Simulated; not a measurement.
# How fast states decay through H2IBr, part 2 of 3

Aim: relax a made-up compound, H2IBr, and see how good a tunnel barrier it would be. It is built by putting I for part of the Br in the HBr structure of space group Cmc2_1, with the volume rescaled by atomic radii. The parent structure comes from the Materials Project.

PBE DFT, plane waves, PAW files (the session's first sound run).

So far. Step 2 (Cell and atoms at rest): The largest force component on a free atom ends at 0.0082 eV/Å.

The structure was built from a prototype and need not be the compound's stable phase.

## Step 3: The bulk crystal and its band edges

The energy window and the wavevectors of the next steps follow from the band edges, so these are searched first, off the mesh as well.

The input, input.yaml:

```yaml
crystal:
  lattice:
    - [4.0283908895, -2.9125576607, -0.0183755716]
    - [4.0283908895, 2.9125576607, 0.0183755716]
    - [0.0, 0.0370463317, 5.8100238163]
  atoms:
    - { symbol: H, position: [0.0502993386, 0.9497006614, 0.3101678494] }
    - { symbol: H, position: [0.9400142052, 0.0599857948, 0.8203736634] }
    - { symbol: I, position: [0.2490296425, 0.7509703575, 0.5157027443] }
    - { symbol: Br, position: [0.7606568137, 0.2393431863, -0.0042442571] }
kpoints:
  mp_grid: { grid: [6, 6, 4] }
  band_path: { path: [VBM, CBM], npoints: 30 }
scf:
  occupations: { method: fixed }
hamiltonian:
  xc: pbe
output:
  eigenvalues: true
  write_potential: true
  write_density: true
  volumetric_format: npy
```

Started as:

```bash
> dft run input.yaml --threads 2 --pin off --max-ram 4096MiB --backend cpu --events-out ev --progress --plain --runs-dir out
```

Numbers of over 12 decimals in the logs are rounded to 6 here.

The program printed:

```text
[...]
Crystal: 4 atoms, lattice volume = 136.332 Å³
Basis set: ecut = 420 eV, 2667 PW (Γ)
Bands: 17, of which v1, the nominal top of the filled ones, is band 13 counted from 1 (12 counted from 0)
Symmetry: 2 space group operations
[...]
k-points: 47 of 144 (time reversal used)
[...]
SCF iter   1: F=—  HF=-10328.332602 eV  |F-HF|=—  |Δ(HF+E_count)|=         —  Δρ=1.89e-3  dr2=7.54e-3  ethr=1.77e-3  ⟨swp⟩=5.0  Hψ=3946  notcnv=0  defer=94
[...]
SCF iter   7: F=-10328.332256 eV  HF=-10328.332256 eV  |F-HF|=1.42e-9  |Δ(HF+E_count)|=   4.13e-8  Δρ=2.70e-6  dr2=1.08e-8  ethr=3.85e-10  ⟨swp⟩=8.8  Hψ=4220  notcnv=0
SCF 1 converged in 7 iterations: F = -10328.332256 eV  dr2 = 1.08e-8
[...]
NSCF: frozen V_eff on 68 k-points
[...]
SCF converged after 7 iterations
Free energy (F): -10328.332256 eV
[...]
Internal energy: -10328.332256 eV  (E = F + TS)
E sigma→0 (E₀):  -10328.332256 eV
Fermi energy:    -1.013200 eV
[...]
--- Band table (eV; the first three rows and the last of 47) ---
  k-point 0: bands = [... 9 lower, -1.7755, -1.7659, -1.2870, -1.0277, 3.2755, 3.8128, 5.3378, 6.2188]
  k-point 1: bands = [... 9 lower, -1.9727, -1.7619, -1.4563, -1.0205, 3.8880, 4.2135, 5.7043, 6.1759]
  k-point 2: bands = [... 9 lower, -2.1604, -1.7578, -1.6095, -1.0132, 4.5711, 5.1301, 5.5722, 6.0443]
  k-point 46: bands = [... 9 lower, -2.1975, -2.1404, -1.6755, -1.6731, 4.3547, 5.1013, 6.5778, 6.6023]
```

Wall time 18 s (2 threads of Arm Neoverse V2, shared host); peak memory 0.37 GiB.

The column dr2 measures how far the density is from self-consistency, as an energy; F and HF (Harris–Foulkes) agree once it is small.

This step gave:

```yaml
free_energy: -10328.3323 eV
fermi_energy: -1.013 eV
gap_on_the_k_mesh: 4.289 eV
gap_on_path: 4.289 eV, by band count; negative where bands overlap
direct_gap_on_path: 4.303 eV
edge_places_on_path: 0, 0.5408 1/A along the path
```

Electronic bands along the path, in eV, zero at the Fermi level (highest filled level under fixed occupations); v1 is the highest filled band, c1 the lowest empty one:

| point | v4 | v3 | v2 | v1 | c1 | c2 | c3 | c4 |
| --- | --- | --- | --- | --- | --- | --- | --- | --- |
| VBM | -1.15 | -0.74 | -0.60 | 0.00 | 5.58 | 6.14 | 6.59 | 7.06 |
| halfway | -0.96 | -0.75 | -0.44 | -0.01 | 4.90 | 5.23 | 6.72 | 7.19 |
| CBM | -0.76 | -0.75 | -0.27 | -0.01 | 4.29 | 4.83 | 6.35 | 7.23 |

The electronic bands as a text plot (rows in eV, shown from -4.6 to 7.1 only; labels by their first letter):

```
    6.8 |++++++++++++++++++++++++++++++++++++
    6.3 |+++++                               ++++++++++++++++++++
    5.8 |     +++++++++++++
    5.4 |+++++++++++++++++++++++++++++++++
    4.9 |                     +++++++++++++++++++++++++++++++++++
    4.4 |                                    ++++++++++++++++++++
    3.9 |
    3.4 |
    2.9 |
    2.5 |
    2.0 |
    1.5 |
    1.0 |
    0.5 |
    0.0 |********************************************************
   -0.5 |********************************************************
   -0.9 |********************************************************
   -1.4 |
   -1.9 |
   -2.4 |
   -2.9 |
   -3.4 |
   -3.9 |********************************************************
   -4.3 |********************************************************
         V                                                      C
```

The searched edges give 4.29 eV, as on the mesh.

## Step 4: Decaying states in the gap

This step: PBE DFT, plane waves, PAW files; complex bands by layer matching along the plane's normal.

The same crystal is laid in a cell whose first two vectors span the (001) plane (indices of the standard conventional cell, whose axes can be ordered otherwise than in the bulk input). At fixed energy and wavevector in the plane the solver finds all kz, real and complex. A few wavevectors are listed, (0, 0) and (0.5, 0) in units of the plane's reciprocal vectors; the slowest state needn't be among them.

The input, input.yaml:

```yaml
crystal:
  lattice:
    - [4.971042441, 0.0, 0.0]
    - [1.557943522, 4.720601119, 0.0]
    - [-0.043182509, 0.05972502, 5.809674463]
  atoms:
    - { symbol: H, position: [0.0502993386, 0.9497006614, 0.3101678494] }
    - { symbol: H, position: [0.9400142052, 0.0599857948, 0.8203736634] }
    - { symbol: I, position: [0.2490296425, 0.7509703575, 0.5157027443] }
    - { symbol: Br, position: [0.7606568137, 0.2393431863, 0.9957557429] }
kpoints:
  mp_grid: { grid: [6, 6, 4] }
scf:
  occupations: { method: fixed }
hamiltonian:
  xc: pbe
output:
  eigenvalues: true
  transmission:
    leads: [[0, 0]]
    kpoints: [[0.0, 0.0], [0.5, 0.0]]
    e_range: [-1.0, 5.29]
    de: 0.16
```

The program printed:

```text
[...]
Crystal: 4 atoms, lattice volume = 136.332 Å³
Basis set: ecut = 420 eV, 2667 PW (Γ)
Bands: 17, of which v1, the nominal top of the filled ones, is band 13 counted from 1 (12 counted from 0)
Symmetry: 2 space group operations
[...]
k-points: 47 of 144 (time reversal used)
[...]
SCF iter   1: F=—  HF=-10328.332606 eV  |F-HF|=—  |Δ(HF+E_count)|=         —  Δρ=1.89e-3  dr2=7.55e-3  ethr=1.77e-3  ⟨swp⟩=5.0  Hψ=3946  notcnv=0  defer=94
[...]
SCF iter   7: F=-10328.332256 eV  HF=-10328.332256 eV  |F-HF|=1.32e-9  |Δ(HF+E_count)|=   4.08e-8  Δρ=2.68e-6  dr2=1.07e-8  ethr=3.85e-10  ⟨swp⟩=8.7  Hψ=4224  notcnv=0
SCF 1 converged in 7 iterations: F = -10328.332256 eV  dr2 = 1.07e-8
[...]
transmission: 10 of 20 steps passed
transmission: 20 of 20 steps passed
SCF converged after 7 iterations
Free energy (F): -10328.332256 eV
[...]
Internal energy: -10328.332256 eV  (E = F + TS)
E sigma→0 (E₀):  -10328.332256 eV
Fermi energy:    -1.013200 eV
[...]
--- Band table (eV; the first three rows and the last of 47) ---
  k-point 0: bands = [... 9 lower, -1.7755, -1.7659, -1.2870, -1.0277, 3.2755, 3.8128, 5.3378, 6.2188]
  k-point 1: bands = [... 9 lower, -1.9727, -1.7619, -1.4563, -1.0205, 3.8880, 4.2135, 5.7043, 6.1759]
  k-point 2: bands = [... 9 lower, -2.1604, -1.7578, -1.6095, -1.0132, 4.5711, 5.1301, 5.5722, 6.0442]
  k-point 46: bands = [... 9 lower, -2.1975, -2.1404, -1.6755, -1.6731, 4.3547, 5.1013, 6.5778, 6.6023]
--- Transmission ---
  basis      : 209 plane waves across, 10 finite elements along
  points     : 2, as listed
  energies   : 40 from -1.000000 to 5.240000 eV about the Fermi level, 0.160000 eV apart; the leads are filled to 2.144368 eV, and channels, transmission and decay are at 2.200000 eV
  crystal 0  : H2I1Br1, at the sites [0, 0], period 5.8097 Å: whole cells are its period
    offset         : up to 0.0000 Å between an atom of the period and one for which it stands
    channels       : 0.000000e0 a spin
    conductance    : none, the energies end too early or step too widely for 300 K: set another output.transmission.e_range or a lower de, or, where they end at an eighth of basis.ecutwfc, a higher one
    slowest decay  : 0.3686 /Å at (0.0000, 0.0000)
```

Elapsed: 24 s, on 2 threads; peak memory 0.66 GiB.

Numbers from this step:

```
level to which the leads are filled                       : 2.144 eV from the Fermi level
decay constant at the filling level, zone centre          : 0.3686 Å⁻¹
decay constant at the filling level, slowest listed point : 0.3686 Å⁻¹
```

K parallel (0, 0); values up to 1.5 1/Å, a degenerate pair printed once or twice; energies at which all values exceed this have no row. The Im kz of the slowest decaying states by energy, zero at the highest filled level on the SCF mesh:

| energy (eV) | decay 1 (Å⁻¹) | decay 2 (Å⁻¹) | decay 3 (Å⁻¹) | decay 4 (Å⁻¹) |
| --- | --- | --- | --- | --- |
| -1.00 | 0.349 | 0.848 | 0.868 | 1.03 |
| -0.52 | 0.243 | 0.798 | 0.840 | 0.888 |
| -0.04 | 0.241 | 0.377 | 0.379 | 0.810 |
| 0.28 | 0.320 | 0.430 | 0.732 | 0.789 |
| 0.76 | 0.368 | 0.482 | 0.754 | 0.866 |
| 1.24 | 0.384 | 0.512 | 0.715 | 0.914 |
| 1.72 | 0.383 | 0.527 | 0.673 | 0.933 |
| 2.20 | 0.369 | 0.532 | 0.625 | 0.937 |
| 2.52 | 0.352 | 0.532 | 0.588 | 0.934 |
| 3.00 | 0.317 | 0.526 | 0.924 | 1.01 |
| 3.48 | 0.263 | 0.483 | 0.908 | 0.985 |
| 3.96 | 0.176 | 0.387 | 0.466 | 0.887 |
| 4.28 | 0.0289 | 0.310 | 0.447 | 0.871 |
| 4.76 | 0.109 | 0.408 | 0.842 | 0.889 |
| 5.24 | 0.355 | 0.810 | 0.810 | 0.868 |

K parallel (0.5, 0); values up to 1.5 1/Å, a degenerate pair printed once or twice; energies at which all values exceed this have no row. Im kz of the slowest decaying states against energy, zero at the highest filled level on the SCF mesh:

| energy (eV) | decay 1 (Å⁻¹) | decay 2 (Å⁻¹) | decay 3 (Å⁻¹) | decay 4 (Å⁻¹) |
| --- | --- | --- | --- | --- |
| -1.00 | 0.377 | 0.453 | 0.867 | 1.23 |
| -0.68 | 0.115 | 0.693 | 0.743 | 1.20 |
| -0.52 | 0.224 | 0.646 | 0.765 | 1.18 |
| -0.20 | 0.288 | 0.469 | 0.839 | 1.15 |
| -0.04 | 0.255 | 0.329 | 0.604 | 0.860 |
| 0.28 | 0.364 | 0.392 | 0.719 | 0.887 |
| 0.44 | 0.384 | 0.421 | 0.748 | 0.895 |
| 0.76 | 0.410 | 0.464 | 0.784 | 0.904 |
| 0.92 | 0.419 | 0.479 | 0.795 | 0.906 |
| 1.24 | 0.431 | 0.502 | 0.807 | 0.905 |
| 1.56 | 0.436 | 0.516 | 0.811 | 0.900 |
| 1.72 | 0.436 | 0.520 | 0.811 | 0.896 |
| 2.04 | 0.433 | 0.523 | 0.806 | 0.886 |
| 2.20 | 0.430 | 0.522 | 0.802 | 0.879 |
| 2.52 | 0.419 | 0.517 | 0.791 | 0.864 |
| 2.68 | 0.412 | 0.511 | 0.785 | 0.856 |
| 3.00 | 0.392 | 0.497 | 0.770 | 0.837 |
| 3.32 | 0.365 | 0.477 | 0.751 | 0.815 |
| 3.48 | 0.349 | 0.465 | 0.741 | 0.803 |
| 3.80 | 0.307 | 0.435 | 0.719 | 0.778 |
| 3.96 | 0.280 | 0.418 | 0.706 | 0.764 |
| 4.28 | 0.205 | 0.376 | 0.680 | 0.734 |
| 4.44 | 0.146 | 0.350 | 0.665 | 0.718 |
| 4.76 | 0.287 | 0.634 | 0.683 | 0.699 |
| 4.92 | 0.245 | 0.617 | 0.664 | 0.684 |
| 5.24 | 0.106 | 0.579 | 0.621 | 0.651 |

At the listed wavevectors the last open channel is at -0.20 eV and the next at +4.44 eV on the grid, wider than the gap, since narrow bands can fall between grid energies. At +2.20 eV, the grid energy nearest the filling level (the middle of the gap on the SCF mesh), the slowest state at the listed wavevectors decays with κ = 0.369 Å⁻¹, its amplitude falling by e over 2.7 Å. Through 1 nm of this crystal that state's transmission falls by exp(−2 × 0.369 Å⁻¹ × 10 Å) = 6.3e-4.

## Step 5: Band edges at another level, cutoff 500 eV

This step: r2SCAN DFT, plane waves, PAW files.

The edges again with r2SCAN, at the same atoms. Against that run the cutoff is 500 eV against 420.

The input, input.yaml:

```yaml
crystal:
  lattice:
    - [4.0283908895, -2.9125576607, -0.0183755716]
    - [4.0283908895, 2.9125576607, 0.0183755716]
    - [0.0, 0.0370463317, 5.8100238163]
  atoms:
    - { symbol: H, position: [0.0502993386, 0.9497006614, 0.3101678494] }
    - { symbol: H, position: [0.9400142052, 0.0599857948, 0.8203736634] }
    - { symbol: I, position: [0.2490296425, 0.7509703575, 0.5157027443] }
    - { symbol: Br, position: [0.7606568137, 0.2393431863, -0.0042442571] }
kpoints:
  mp_grid: { grid: [6, 6, 4] }
  band_path: { path: [VBM, CBM], npoints: 30 }
scf:
  occupations: { method: fixed }
hamiltonian:
  xc: r2scan
output:
  eigenvalues: true
```

The program printed:

```text
[...]
Crystal: 4 atoms, lattice volume = 136.332 Å³
Basis set: ecut = 500 eV, 3439 PW (Γ), exchange–correlation on 160×160×180 points (64 copies of the dense FFT grid, shifted against one another)
Bands: 17, of which v1, the nominal top of the filled ones, is band 13 counted from 1 (12 counted from 0)
Symmetry: 2 space group operations
[...]
k-points: 47 of 144 (time reversal used)
[...]
SCF iter   1: F=—  HF=-10353.283861 eV  |F-HF|=—  |Δ(HF+E_count)|=         —  Δρ=2.37e-3  dr2=1.31e-2  dr2_τ=1.62e-2  ethr=1.77e-3  ⟨swp⟩=5.7  Hψ=3981  notcnv=0  defer=94
[...]
SCF iter   7: F=-10353.265295 eV  HF=-10353.265295 eV  |F-HF|=6.04e-9  |Δ(HF+E_count)|=   3.20e-8  Δρ=1.90e-6  dr2=6.65e-9  dr2_τ=3.34e-10  ethr=3.85e-10  ⟨swp⟩=9.0  Hψ=4347  notcnv=0
SCF 1 converged in 7 iterations: F = -10353.265295 eV  dr2 = 6.65e-9
[...]
SCF converged after 7 iterations
Free energy (F): -10353.265295 eV
[...]
Internal energy: -10353.265295 eV  (E = F + TS)
E sigma→0 (E₀):  -10353.265295 eV
Fermi energy:    -1.374991 eV
[...]
--- Band table (eV; the first three rows and the last of 47) ---
  k-point 0: bands = [... 9 lower, -2.1716, -2.1642, -1.6453, -1.3895, 3.4844, 3.9329, 5.4447, 6.4109]
  k-point 1: bands = [... 9 lower, -2.3571, -2.1677, -1.8107, -1.3823, 4.0653, 4.3704, 5.8431, 6.3614]
  k-point 2: bands = [... 9 lower, -2.5431, -2.1638, -1.9623, -1.3750, 4.7045, 5.3340, 5.7670, 6.2519]
  k-point 46: bands = [... 9 lower, -2.5818, -2.5445, -2.0489, -2.0304, 4.4676, 5.2847, 6.7197, 6.8081]
```

The job ended after 37 s (2 threads; peak memory 0.61 GiB).

This step gave:

```yaml
free_energy: -10353.2653 eV
fermi_energy: -1.375 eV
gap_on_the_k_mesh: 4.859 eV
gap_on_path: 4.859 eV, by band count; negative where bands overlap
direct_gap_on_path: 4.874 eV
```

The electronic bands at the labelled points (eV, zero at the Fermi level (highest filled level under fixed occupations); v1 is the highest filled band, c1 the lowest empty one):

| point | v4 | v3 | v2 | v1 | c1 | c2 | c3 | c4 |
| --- | --- | --- | --- | --- | --- | --- | --- | --- |
| VBM | -1.17 | -0.79 | -0.59 | 0.00 | 6.08 | 6.71 | 7.14 | 7.63 |
| halfway | -0.98 | -0.79 | -0.44 | -0.01 | 5.44 | 5.75 | 7.22 | 7.74 |
| CBM | -0.80 | -0.79 | -0.27 | -0.01 | 4.86 | 5.31 | 6.82 | 7.79 |

The electronic bands as a text plot (rows in eV, shown from -4.7 to 7.6 only; labels by their first letter):

```
    7.4 |+++++++++++++++++++++++++++++++++
    6.9 |+++++++                          +++++++++++++++++++++++
    6.3 |       +++++++++++++
    5.8 |+++++++++++++++++++++++++++++++++++
    5.3 |                       +++++++++++++++++++++++++++++++++
    4.8 |                                        ++++++++++++++++
    4.3 |
    3.8 |
    3.3 |
    2.7 |
    2.2 |
    1.7 |
    1.2 |
    0.7 |
    0.2 |********************************************************
   -0.3 |********************************************************
   -0.9 |********************************************************
   -1.4 |**************
   -1.9 |
   -2.4 |
   -2.9 |
   -3.4 |
   -3.9 |********************************************************
   -4.5 |********************************************************
         V                                                      C
```

The searched edges give 4.86 eV, as on the mesh.

## Step 6: Complex bands at another level, cutoff 500 eV

This step: r2SCAN DFT, plane waves, PAW files; complex bands by layer matching along the plane's normal.

The complex bands at that level, over its own gap, at (0, 0) and (0.5, 0).

The input, input.yaml:

```yaml
crystal:
  lattice:
    - [4.971042441, 0.0, 0.0]
    - [1.557943522, 4.720601119, 0.0]
    - [-0.043182509, 0.05972502, 5.809674463]
  atoms:
    - { symbol: H, position: [0.0502993386, 0.9497006614, 0.3101678494] }
    - { symbol: H, position: [0.9400142052, 0.0599857948, 0.8203736634] }
    - { symbol: I, position: [0.2490296425, 0.7509703575, 0.5157027443] }
    - { symbol: Br, position: [0.7606568137, 0.2393431863, 0.9957557429] }
kpoints:
  mp_grid: { grid: [6, 6, 4] }
scf:
  occupations: { method: fixed }
hamiltonian:
  xc: r2scan
output:
  eigenvalues: true
  transmission:
    leads: [[0, 0]]
    kpoints: [[0.0, 0.0], [0.5, 0.0]]
    e_range: [-1.0, 5.86]
    de: 0.17
```

The program printed:

```text
[...]
Crystal: 4 atoms, lattice volume = 136.332 Å³
Basis set: ecut = 500 eV, 3439 PW (Γ), exchange–correlation on 160×160×180 points (64 copies of the dense FFT grid, shifted against one another)
Bands: 17, of which v1, the nominal top of the filled ones, is band 13 counted from 1 (12 counted from 0)
Symmetry: 2 space group operations
[...]
k-points: 47 of 144 (time reversal used)
[...]
SCF iter   1: F=—  HF=-10353.283865 eV  |F-HF|=—  |Δ(HF+E_count)|=         —  Δρ=2.37e-3  dr2=1.31e-2  dr2_τ=1.62e-2  ethr=1.77e-3  ⟨swp⟩=5.7  Hψ=3982  notcnv=0  defer=93
[...]
SCF iter   7: F=-10353.265295 eV  HF=-10353.265295 eV  |F-HF|=6.06e-9  |Δ(HF+E_count)|=   3.21e-8  Δρ=1.90e-6  dr2=6.64e-9  dr2_τ=3.31e-10  ethr=3.85e-10  ⟨swp⟩=9.0  Hψ=4350  notcnv=0
SCF 1 converged in 7 iterations: F = -10353.265295 eV  dr2 = 6.64e-9
[...]
transmission: 10 of 20 steps passed
transmission: 20 of 20 steps passed
SCF converged after 7 iterations
Free energy (F): -10353.265295 eV
[...]
Internal energy: -10353.265295 eV  (E = F + TS)
E sigma→0 (E₀):  -10353.265295 eV
Fermi energy:    -1.374992 eV
[...]
--- Band table (eV; the first three rows and the last of 47) ---
  k-point 0: bands = [... 9 lower, -2.1716, -2.1642, -1.6453, -1.3895, 3.4844, 3.9329, 5.4447, 6.4109]
  k-point 1: bands = [... 9 lower, -2.3571, -2.1677, -1.8107, -1.3823, 4.0653, 4.3704, 5.8431, 6.3614]
  k-point 2: bands = [... 9 lower, -2.5431, -2.1638, -1.9623, -1.3750, 4.7045, 5.3340, 5.7670, 6.2519]
  k-point 46: bands = [... 9 lower, -2.5818, -2.5445, -2.0489, -2.0304, 4.4676, 5.2847, 6.7197, 6.8081]
--- Transmission ---
  basis      : 245 plane waves across, 10 finite elements along
  points     : 2, as listed
[...]
crystal 0  : H2I1Br1, at the sites [0, 0], period 5.8097 Å: whole cells are its period
[...]
channels       : 0.000000e0 a spin
[...]
slowest decay  : 0.3944 /Å at (0.0000, 0.0000)
```

The job ended after 40 s (2 threads; peak memory 1 GiB; 78 s of CPU time).

This step gave:

| Property | Result |
| --- | --- |
| level to which the leads are filled | 2.430 eV from the Fermi level |
| decay constant at the filling level, zone centre | 0.3944 Å⁻¹ |
| decay constant at the filling level, slowest listed point | 0.3944 Å⁻¹ |

K parallel (0, 0); values up to 1.5 1/Å, a degenerate pair printed once or twice; energies at which all values exceed this have no row. The Im kz of the slowest decaying states by energy, zero at the highest filled level on the SCF mesh:

| energy (eV) | decay 1 (Å⁻¹) | decay 2 (Å⁻¹) | decay 3 (Å⁻¹) | decay 4 (Å⁻¹) |
| --- | --- | --- | --- | --- |
| -1.00 | 0.353 | 0.815 | 0.879 | 1.03 |
| -0.49 | 0.270 | 0.847 | 0.850 | 0.874 |
| 0.02 | 0.267 | 0.343 | 0.398 | 0.819 |
| 0.53 | 0.362 | 0.470 | 0.786 | 0.824 |
| 0.87 | 0.388 | 0.501 | 0.761 | 0.885 |
| 1.38 | 0.405 | 0.531 | 0.722 | 0.927 |
| 1.89 | 0.406 | 0.548 | 0.677 | 0.944 |
| 2.40 | 0.394 | 0.560 | 0.622 | 0.946 |
| 2.91 | 0.371 | 0.562 | 0.939 | 1.03 |
| 3.42 | 0.335 | 0.525 | 0.926 | 1.01 |
| 3.93 | 0.283 | 0.479 | 0.907 | 0.986 |
| 4.27 | 0.232 | 0.441 | 0.892 | 0.968 |
| 4.78 | 0.0898 | 0.304 | 0.431 | 0.866 |
| 5.29 | 0.0554 | 0.392 | 0.835 | 0.881 |
| 5.80 | 0.335 | 0.799 | 0.801 | 0.858 |

K parallel (0.5, 0); values up to 1.5 1/Å, a degenerate pair printed once or twice; energies at which all values exceed this have no row. Im kz of the slowest decaying states against energy, zero at the highest filled level on the SCF mesh:

| energy (eV) | decay 1 (Å⁻¹) | decay 2 (Å⁻¹) | decay 3 (Å⁻¹) | decay 4 (Å⁻¹) |
| --- | --- | --- | --- | --- |
| -1.00 | 0.359 | 0.868 | 1.24 | 1.43 |
| -0.66 | 0.155 | 0.733 | 0.735 | 1.21 |
| -0.32 | 0.238 | 0.347 | 0.398 | 0.836 |
| 0.02 | 0.291 | 0.351 | 0.645 | 0.882 |
| 0.36 | 0.382 | 0.414 | 0.744 | 0.907 |
| 0.70 | 0.416 | 0.465 | 0.789 | 0.919 |
| 1.04 | 0.436 | 0.500 | 0.812 | 0.923 |
| 1.38 | 0.449 | 0.523 | 0.823 | 0.922 |
| 1.72 | 0.455 | 0.537 | 0.826 | 0.916 |
| 2.06 | 0.455 | 0.543 | 0.823 | 0.907 |
| 2.40 | 0.451 | 0.544 | 0.815 | 0.894 |
| 2.74 | 0.441 | 0.538 | 0.804 | 0.879 |
| 3.08 | 0.427 | 0.528 | 0.789 | 0.861 |
| 3.42 | 0.406 | 0.511 | 0.772 | 0.840 |
| 3.76 | 0.378 | 0.489 | 0.752 | 0.817 |
| 4.10 | 0.340 | 0.461 | 0.729 | 0.789 |
| 4.44 | 0.288 | 0.426 | 0.704 | 0.759 |
| 4.78 | 0.209 | 0.383 | 0.675 | 0.729 |
| 5.12 | 0.327 | 0.643 | 0.695 | 0.697 |
| 5.46 | 0.249 | 0.608 | 0.656 | 0.665 |
| 5.80 | 0.104 | 0.569 | 0.611 | 0.630 |

At the listed wavevectors the last open channel is at -0.32 eV and the next at +4.95 eV on the grid, wider than the gap, since narrow bands can fall between grid energies. At +2.40 eV, the grid energy nearest the filling level (the middle of the gap on the SCF mesh), the slowest state at the listed wavevectors decays with κ = 0.394 Å⁻¹, its amplitude falling by e over 2.5 Å; the first such run, plane (001), gave 0.369 Å⁻¹.

(Part 2 of 3 ends here.)

[Logs are printed without paths, hosts, clocks, repeated set-up lines and the standing remarks that a program may print on its own settings, such as how far it seeks lower states.]

[Hosts, paths, dates, database ids (printed as entryN), source tags and the programs' standing remarks are cut or masked in the printed files.]
